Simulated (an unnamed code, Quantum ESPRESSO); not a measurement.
# Au: work function by face, part 5 of 6

Wanted: work functions of Au face by face, under two functionals.

Quantum ESPRESSO 7.5; plane-wave DFT, PBE, GBRV ultrasoft pseudopotentials; geometry and cross-check by the unnamed code with PAW datasets.

So far. Step 11 (Potential by pp.x of (100)): On (100) the work function under LDA lies +0.42 eV from PBE's. Step 12 (Geometry from the unnamed code of (110)): The relaxation lowers the energy by 15 meV an atom. Held were the atoms numbered 3, 4 and 5; the forces quoted are those on the free ones.

### 13. Ground state of (110), PBE

Level of this step: plane-wave DFT, PBE, GBRV ultrasoft pseudopotentials (Quantum ESPRESSO 7.5).

Contents of 110.pbe.in:

```
&control
  prefix = '110.pbe'
  outdir = './out'
  pseudo_dir = './pseudo'
  calculation = 'scf'
  tprnfor = .true.
/
&system
  ibrav = 0
  nat = 7
  ntyp = 1
  ecutwfc = 40
  ecutrho = 200
  occupations = 'smearing'
  smearing = 'mv'
  degauss = 0.02
/
&electrons
  conv_thr = 1e-07
  mixing_beta = 0.4
  electron_maxstep = 120
  mixing_mode = 'local-TF'
/
ATOMIC_SPECIES
  Au  196.9666  au_pbe_v1.uspp.F.UPF
CELL_PARAMETERS angstrom
  4.08000000000000 0.00000000000000 0.00000000000000
  0.00000000000000 2.88499566720000 0.00000000000000
  0.00000000000000 0.00000000000000 24.65498700170000
ATOMIC_POSITIONS crystal
  Au  0.000000000000 -0.000000000000 0.321229130499
  Au  0.500000000000 0.500000000000 0.376123573777
  Au  0.000000000000 0.000000000000 0.441492654900
  Au  0.500000000000 0.500000000000 0.500000000000
  Au  0.000000000000 0.000000000000 0.558507345100
  Au  0.500000000000 0.500000000000 0.623876424811
  Au  -0.000000000000 0.000000000000 0.678770865242
K_POINTS automatic
  8 10 1 0 0 0
```

Run with:

```console
> OMP_NUM_THREADS=1 mpirun -n 4 pw.x -nk 4 -in 110.pbe.in > 110.pbe.out
```

Output:

```text
[banner, memory and clock lines left out]
Program PWSCF v.7.5 starts

          URL

     Message from routine setup:
     using ibrav=0 with symmetry is DISCOURAGED, use correct ibrav instead

     G-vector sticks info

     bravais-lattice index     =            0
     lattice parameter (alat)  =       7.7101  a.u.
     unit-cell volume          =    1958.4239 (a.u.)^3
     number of atoms/cell      =            7
     number of atomic types    =            1
     number of electrons       =        77.00
     number of Kohn-Sham states=           47
     kinetic-energy cutoff     =      40.0000  Ry
     charge density cutoff     =     200.0000  Ry
     scf convergence threshold =      1.0E-07
     mixing beta               =       0.4000
     number of iterations used =            8  local-TF  mixing
     Exchange-correlation= SLA  PW   PBE  PBE
                           (   1   4   3   4   0   0   0)

     celldm(1)=   7.710083  celldm(2)=   0.000000  celldm(3)=   0.000000
     celldm(4)=   0.000000  celldm(5)=   0.000000  celldm(6)=   0.000000

     crystal axes: (cart. coord. in units of alat)
               a(1) = (   1.000000   0.000000   0.000000 )
               a(2) = (   0.000000   0.707107   0.000000 )
               a(3) = (   0.000000   0.000000   6.042889 )

     reciprocal axes: (cart. coord. in units 2 pi/alat)
               b(1) = (  1.000000  0.000000  0.000000 )
               b(2) = (  0.000000  1.414214  0.000000 )
               b(3) = (  0.000000  0.000000  0.165484 )

     PseudoPot. # 1 for Au read from file:
     ./pseudo/au_pbe_v1.uspp.F.UPF
     Pseudo is Ultrasoft + core correction, Zval = 11.0
     Generated by new atomic code, or converted to UPF format
     Using radial grid of  985 points,  7 beta functions with:
                l(1) =   0
                l(2) =   0
                l(3) =   1
                l(4) =   1
                l(5) =   2
                l(6) =   2
                l(7) =   3
     Q(r) pseudized with  6 coefficients,  rinner =    1.900   1.900   1.900
                                                       1.900   1.900   1.900
                                                       1.900

     atomic species   valence    mass     pseudopotential
     Au               11.00   196.96660     Au( 1.00)

      8 Sym. Ops., with inversion, found

   Cartesian axes

     site n.     atom                  positions (alat units)
         1        Au     tau(   1) = (   0.0000000   0.0000000   1.9411520  )
         2        Au     tau(   2) = (   0.5000000   0.3535534   2.2728730  )
         3        Au     tau(   3) = (   0.0000000   0.0000000   2.6678911  )
         4        Au     tau(   4) = (   0.5000000   0.3535534   3.0214445  )
         5        Au     tau(   5) = (   0.0000000   0.0000000   3.3749979  )
         6        Au     tau(   6) = (   0.5000000   0.3535534   3.7700160  )
         7        Au     tau(   7) = (   0.0000000   0.0000000   4.1017370  )

     number of k points=    30  Marzari-Vanderbilt smearing, width (Ry)=  0.0200
                       cart. coord. in units 2pi/alat
        k(    1) = (   0.0000000   0.0000000   0.0000000), wk =   0.0250000
        k(    2) = (   0.0000000   0.1414214   0.0000000), wk =   0.0500000
        k(    3) = (   0.0000000   0.2828427   0.0000000), wk =   0.0500000
        k(    4) = (   0.0000000   0.4242641   0.0000000), wk =   0.0500000
        k(    5) = (   0.0000000   0.5656854   0.0000000), wk =   0.0500000
        k(    6) = (   0.0000000  -0.7071068   0.0000000), wk =   0.0250000
        k(    7) = (   0.1250000   0.0000000   0.0000000), wk =   0.0500000
        k(    8) = (   0.1250000   0.1414214   0.0000000), wk =   0.1000000
        k(    9) = (   0.1250000   0.2828427   0.0000000), wk =   0.1000000
        k(   10) = (   0.1250000   0.4242641   0.0000000), wk =   0.1000000
        k(   11) = (   0.1250000   0.5656854   0.0000000), wk =   0.1000000
        k(   12) = (   0.1250000  -0.7071068   0.0000000), wk =   0.0500000
        k(   13) = (   0.2500000   0.0000000   0.0000000), wk =   0.0500000
        k(   14) = (   0.2500000   0.1414214   0.0000000), wk =   0.1000000
        k(   15) = (   0.2500000   0.2828427   0.0000000), wk =   0.1000000
        k(   16) = (   0.2500000   0.4242641   0.0000000), wk =   0.1000000
        k(   17) = (   0.2500000   0.5656854   0.0000000), wk =   0.1000000
        k(   18) = (   0.2500000  -0.7071068   0.0000000), wk =   0.0500000
        k(   19) = (   0.3750000   0.0000000   0.0000000), wk =   0.0500000
        k(   20) = (   0.3750000   0.1414214   0.0000000), wk =   0.1000000
        k(   21) = (   0.3750000   0.2828427   0.0000000), wk =   0.1000000
        k(   22) = (   0.3750000   0.4242641   0.0000000), wk =   0.1000000
        k(   23) = (   0.3750000   0.5656854   0.0000000), wk =   0.1000000
        k(   24) = (   0.3750000  -0.7071068   0.0000000), wk =   0.0500000
        k(   25) = (  -0.5000000   0.0000000   0.0000000), wk =   0.0250000
        k(   26) = (  -0.5000000   0.1414214   0.0000000), wk =   0.0500000
        k(   27) = (  -0.5000000   0.2828427   0.0000000), wk =   0.0500000
        k(   28) = (  -0.5000000   0.4242641   0.0000000), wk =   0.0500000
        k(   29) = (  -0.5000000   0.5656854   0.0000000), wk =   0.0500000
        k(   30) = (  -0.5000000  -0.7071068   0.0000000), wk =   0.0250000

     Dense  grid:    93611 G-vectors     FFT dimensions: (  36,  25, 216)

     Smooth grid:    66733 G-vectors     FFT dimensions: (  32,  24, 192)

     Check: negative core charge=   -0.000006

     Initial potential from superposition of free atoms

     starting charge      76.9991, renormalised to      77.0000

     negative rho (up, down):  6.968E-05 0.000E+00
     Starting wfcs are   63 randomized atomic wfcs

     Self-consistent Calculation

     iteration #  1     ecut=    40.00 Ry     beta= 0.40
     Davidson diagonalization with overlap
     ethr =  1.00E-02,  avg # of iterations =  4.3

     Threshold (ethr) on eigenvalues was too large:
     Diagonalizing with lowered threshold

     Davidson diagonalization with overlap
     ethr =  5.42E-04,  avg # of iterations =  2.8

     negative rho (up, down):  2.191E-03 0.000E+00

     total energy              =    -804.83607195 Ry
     estimated scf accuracy    <       0.46131858 Ry

     iteration #  2     ecut=    40.00 Ry     beta= 0.40
     Davidson diagonalization with overlap
     ethr =  5.99E-04,  avg # of iterations =  1.0

     negative rho (up, down):  5.875E-03 0.000E+00

[...]
6.7861   6.7864   6.8799   7.1797   7.9195   8.8175   9.3727

          k = 0.2500-0.7071 0.0000 (  8318 PWs)   bands (ev):

    -3.0672  -2.9586  -2.7312  -2.7197  -2.6433  -2.6136  -2.3695  -2.1709
    -1.8405  -1.7121  -1.4947  -1.3367  -1.3187  -0.9773  -0.8003  -0.6057
    -0.4916  -0.4301  -0.1134  -0.0667  -0.0258   0.0001   0.4444   0.7488
     0.7515   0.8092   0.8751   0.9560   1.1727   1.2965   1.5917   1.6287
     1.6397   1.7162   1.7706   3.4780   3.5783   4.3992   4.4413   5.4061
     5.6106   6.6960   7.3799   8.0951   8.6654   8.7124   8.9946

          k = 0.3750 0.0000 0.0000 (  8366 PWs)   bands (ev):

    -4.3207  -3.7290  -3.5429  -3.1733  -3.0544  -2.5929  -2.5218  -2.1863
    -1.5897  -1.3454  -1.2986  -1.1758  -0.9280  -0.8758  -0.8249  -0.8007
    -0.7700  -0.5681  -0.5136  -0.4369  -0.4164  -0.1397  -0.0386   0.1148
     0.1636   0.2149   0.5506   0.6640   0.8153   0.9485   0.9769   1.0620
     1.1570   1.2489   1.5118   1.5245   1.5654   1.6609   1.7026   2.4429
     2.8492   3.7587   4.6943   5.3292   7.8975   8.4883   8.6537

          k = 0.3750 0.1414 0.0000 (  8369 PWs)   bands (ev):

    -4.1201  -3.5067  -3.3389  -2.9599  -2.8110  -2.4130  -2.2909  -2.1318
    -1.5990  -1.3673  -1.3318  -1.2404  -1.0121  -0.9797  -0.9288  -0.7630
    -0.7281  -0.6951  -0.5632  -0.4679  -0.3427  -0.2881  -0.1892  -0.0812
     0.1640   0.2722   0.3408   0.5572   0.6007   0.6536   0.9699   1.1612
     1.1666   1.1914   1.4509   1.4539   1.5100   1.7800   2.0379   2.8514
     3.4258   4.1724   5.0541   5.6550   8.0410   8.6439   8.8284

          k = 0.3750 0.2828 0.0000 (  8381 PWs)   bands (ev):

    -3.6605  -2.9387  -2.8371  -2.4569  -2.4270  -2.0366  -1.8314  -1.8094
    -1.5663  -1.5247  -1.4323  -1.3018  -1.2451  -1.1686  -1.1556  -1.0067
    -0.7860  -0.7604  -0.5459  -0.3936  -0.3451  -0.2511  -0.1672  -0.1101
    -0.1098   0.0132   0.1802   0.2878   0.4124   0.6293   0.9377   0.9873
     1.0049   1.2129   1.3260   1.4108   1.8161   2.4894   2.8350   3.5327
     4.3043   4.7467   6.1326   6.5244   8.5250   9.0951   9.3673

          k = 0.3750 0.4243 0.0000 (  8384 PWs)   bands (ev):

    -3.3500  -2.6682  -2.4402  -2.3979  -2.2353  -1.9459  -1.7928  -1.6841
    -1.6176  -1.4167  -1.3585  -1.3271  -1.2699  -1.0753  -0.9747  -0.9678
    -0.9317  -0.6693  -0.6025  -0.5865  -0.4505  -0.1230   0.0958   0.1718
     0.2330   0.2760   0.3358   0.4423   0.6931   0.8120   0.9955   1.0081
     1.0151   1.2999   1.3858   1.4363   2.3071   3.2856   3.6927   4.3284
     5.1038   5.3597   7.5734   7.7425   9.2105   9.3573   9.8427

          k = 0.3750 0.5657 0.0000 (  8363 PWs)   bands (ev):

    -3.2894  -2.9641  -2.5049  -2.3981  -2.3755  -2.1721  -2.0716  -1.7239
    -1.5476  -1.4656  -1.3839  -1.2888  -1.2645  -1.0945  -1.0266  -0.7716
    -0.6743  -0.6159  -0.5537  -0.2644  -0.1414  -0.0979   0.1480   0.4699
     0.5629   0.7224   0.7477   0.9957   1.0864   1.2412   1.3227   1.3867
     1.4818   1.4849   1.5854   1.9146   3.2295   4.3922   4.6057   5.4611
     6.1221   6.3555   6.9788   7.5607   8.8826   9.0551   9.0925

          k = 0.3750-0.7071 0.0000 (  8320 PWs)   bands (ev):

    -3.2708  -3.1070  -2.5829  -2.4543  -2.4230  -2.3343  -2.1612  -1.7600
    -1.5752  -1.5206  -1.5089  -1.3787  -1.1379  -1.0318  -0.9456  -0.8182
    -0.6007  -0.5178  -0.5136  -0.1150  -0.0760   0.0709   0.1220   0.5122
     0.6403   0.6903   0.8270   1.1199   1.3364   1.4250   1.5661   1.6282
     1.6445   1.6666   1.7830   3.5439   3.6819   4.9882   5.0751   6.3160
     6.4579   7.1933   7.3130   7.3630   7.3864   7.5643   8.0418

          k =-0.5000 0.0000 0.0000 (  8392 PWs)   bands (ev):

    -3.6508  -3.5705  -3.5106  -3.3582  -3.2538  -2.6132  -2.5263  -1.9447
    -1.8394  -1.2455  -1.1908  -1.0916  -1.0150  -0.9633  -0.8626  -0.8577
    -0.7889  -0.7646  -0.4854  -0.4445  -0.3695  -0.1253  -0.0331   0.1269
     0.2055   0.2503   0.3956   0.6753   0.9569   1.0829   1.0878   1.2494
     1.2608   1.3772   1.5711   1.5956   1.6163   1.6705   1.6740   1.7545
     2.4373   3.2842   4.3535   5.0113   7.9826   8.3447   9.4048

          k =-0.5000 0.1414 0.0000 (  8374 PWs)   bands (ev):

    -3.4392  -3.3778  -3.2997  -3.1451  -3.0193  -2.4252  -2.2888  -1.8833
    -1.8612  -1.2697  -1.1931  -1.1669  -1.1289  -1.0311  -0.8713  -0.8437
    -0.8162  -0.7269  -0.6843  -0.4173  -0.3624  -0.2152  -0.0891  -0.0674
     0.2721   0.2811   0.2903   0.5276   0.6546   0.9533   0.9536   1.0004
     1.1345   1.1606   1.3522   1.4276   1.4433   1.8488   2.1168   2.4582
     3.0598   4.1236   4.5219   5.4056   8.0946   8.5193   9.5604

          k =-0.5000 0.2828 0.0000 (  8388 PWs)   bands (ev):

    -3.0656  -2.9346  -2.7544  -2.7413  -2.4320  -2.0220  -1.8633  -1.6949
    -1.5706  -1.3954  -1.3617  -1.3377  -1.1689  -1.1604  -1.0616  -0.8250
    -0.7853  -0.7468  -0.7405  -0.4618  -0.4245  -0.4158  -0.1887  -0.0695
     0.0188   0.1402   0.1574   0.2566   0.3859   0.4157   0.8652   0.9771
     1.0232   1.0370   1.3246   1.6541   1.8175   2.3881   2.7546   3.2155
     3.9077   4.8885   5.5931   6.4411   8.4722   9.0709  10.0202

          k =-0.5000 0.4243 0.0000 (  8376 PWs)   bands (ev):

    -3.1085  -2.9135  -2.2858  -2.2010  -2.1080  -1.9058  -1.8746  -1.6017
    -1.4947  -1.3105  -1.3047  -1.2770  -1.2176  -1.0173  -0.9346  -0.9325
    -0.9221  -0.7325  -0.6992  -0.6116  -0.5336  -0.1057  -0.0535   0.1013
     0.1275   0.2078   0.3566   0.4189   0.6397   0.7037   0.9284   1.0178
     1.0684   1.0944   1.3321   2.1413   2.3635   3.0275   3.4403   3.9778
     4.7209   5.3894   7.2247   7.8475   9.1403   9.9626  10.4981

          k =-0.5000 0.5657 0.0000 (  8342 PWs)   bands (ev):

    -3.2749  -3.1061  -2.4591  -2.2607  -2.0975  -1.8979  -1.8763  -1.7852
    -1.6051  -1.3539  -1.3415  -1.3228  -1.2002  -1.1365  -1.1044  -0.9191
    -0.8002  -0.6871  -0.6453  -0.2296  -0.1022   0.0291   0.0666   0.3645
     0.4275   0.5492   0.8778   1.1043   1.1265   1.1589   1.2757   1.3619
     1.3935   1.4030   1.5688   2.8413   3.0645   4.0747   4.4186   5.1525
     5.7871   6.2849   8.0036   8.0443   8.3046   8.6526   9.1960

          k =-0.5000-0.7071 0.0000 (  8272 PWs)   bands (ev):

    -3.3473  -3.1866  -2.5518  -2.3418  -2.1790  -2.0292  -2.0099  -1.6835
    -1.6432  -1.4789  -1.4268  -1.2453  -1.2012  -1.1254  -1.1184  -0.9284
    -0.7957  -0.6777  -0.4431  -0.1073  -0.0825   0.0028   0.3125   0.3237
     0.4637   0.5493   0.9787   1.1891   1.4390   1.4478   1.5711   1.6464
     1.6502   1.7256   1.7759   3.5815   3.7378   5.3966   5.6004   6.5350
     6.6416   6.7462   6.8536   7.0065   7.2560   7.3766   7.4910

     the Fermi energy is     3.4432 ev

!    total energy              =    -804.81612899 Ry
     estimated scf accuracy    <       0.00000005 Ry
     smearing contrib. (-TS)   =      -0.00158684 Ry
     internal energy E=F+TS    =    -804.81454215 Ry

     The total energy is F=E-TS. E is the sum of the following terms:
     one-electron contribution =   -4556.60320572 Ry
     hartree contribution      =    2341.23700877 Ry
     xc contribution           =    -435.55842390 Ry
     ewald contribution        =    1846.11007870 Ry

     convergence has been achieved in  14 iterations

     negative rho (up, down):  1.096E-04 0.000E+00

     Forces acting on atoms (cartesian axes, Ry/au):

     atom    1 type  1   force =     0.00000000    0.00000000    0.00025280
     atom    2 type  1   force =     0.00000000    0.00000000    0.00015828
     atom    3 type  1   force =     0.00000000    0.00000000   -0.01461393
     atom    4 type  1   force =     0.00000000    0.00000000    0.00000000
     atom    5 type  1   force =     0.00000000    0.00000000    0.01461393
     atom    6 type  1   force =     0.00000000    0.00000000   -0.00015828
     atom    7 type  1   force =     0.00000000    0.00000000   -0.00025280

     Total force =     0.020672     Total SCF correction =     0.001070

     XML data file, charge density, pseudopotentials, collected wavefunctions

```

Read from the output:

```
free energy  : -10950.0813 eV
Fermi energy : 3.443 eV
```

### 14. Potential by pp.x of (110)

Contents of 110.pbe.pot.in:

```
&inputpp
  prefix = '110.pbe'
  outdir = './out'
  filplot = '110.pbe.pot.dat'
  plot_num = 11
/
```

Run with:

```console
> OMP_NUM_THREADS=1 mpirun -n 4 pp.x -in 110.pbe.pot.in > 110.pbe.pot.out
```

Output:

```text
[banner, memory and clock lines left out]
Program POST-PROC v.7.5 starts

          URL

     ./out/110.pbe.save/

     IMPORTANT: XC functional enforced from input :
     Exchange-correlation= PBE
                           (   1   4   3   4   0   0   0)
     Any further DFT definition will be discarded
     Please, verify this is what you really want

     Check: negative core charge=   -0.000006

     negative rho (up, down):  1.096E-04 0.000E+00

     Calling punch_plot, plot_num =  11
     Writing data to file  110.pbe.pot.dat
     Message from routine chdens:
     namelist plot not found or invalid, exiting
```

Numbers from this step:

* work function of the upper face: 4.958 eV
* slope of the potential above: 1.14e-4 eV/Å
* upper vacuum line continued to the top atoms, over the Fermi level: 4.958 eV
* work function of the lower face: 4.958 eV
* slope of the potential below: -7.56e-5 eV/Å
* lower vacuum line continued to the bottom atoms, over the Fermi level: 4.958 eV

The potential energy, planar mean oscillates, so the rows of the table below give means over windows of 1.48 Å about each position, cut where the curve ends. Its maxima inside the range that stand out by 2 % of the span (Å: eV): 9.4: -0.300, 10.8: -0.262, 12.3: -0.523, 13.8: -0.262, 15.3: -0.300. Its minima: 8.6: -2.98, 10.0: -2.21, 11.6: -3.05, 13.0: -3.05, 14.6: -2.21, 16.1: -2.98.

Electrostatic potential energy of an electron; zero at the Fermi level. The potential energy, planar mean by z; means over each step:

```
z (Å)  potential energy, planar mean (eV)
 0.74                                4.96
 2.22                                4.96
 3.70                                4.96
 5.18                                4.92
 6.66                                3.21
 8.14                               -1.13
 9.62                               -1.35
11.10                               -1.59
12.58                               -1.83
14.06                               -1.33
15.54                               -1.58
17.02                               0.264
18.50                                4.40
19.98                                4.95
21.46                                4.96
22.94                                4.96
24.42                                4.96
```

[end of part 5 of 6]

[Logs are printed without paths, hosts, clocks, repeated set-up lines and the standing remarks that a program may print on its own settings, such as how far it seeks lower states.]

[Hosts, paths, dates, database ids (printed as entryN), source tags and the programs' standing remarks are cut or masked in the printed files.]

[Maps of the electrostatic potential energy from the unnamed code leave out the sawtooth potential of an applied field or a dipole correction, so their vacuum need not be flat; planar profiles and work functions include it.]
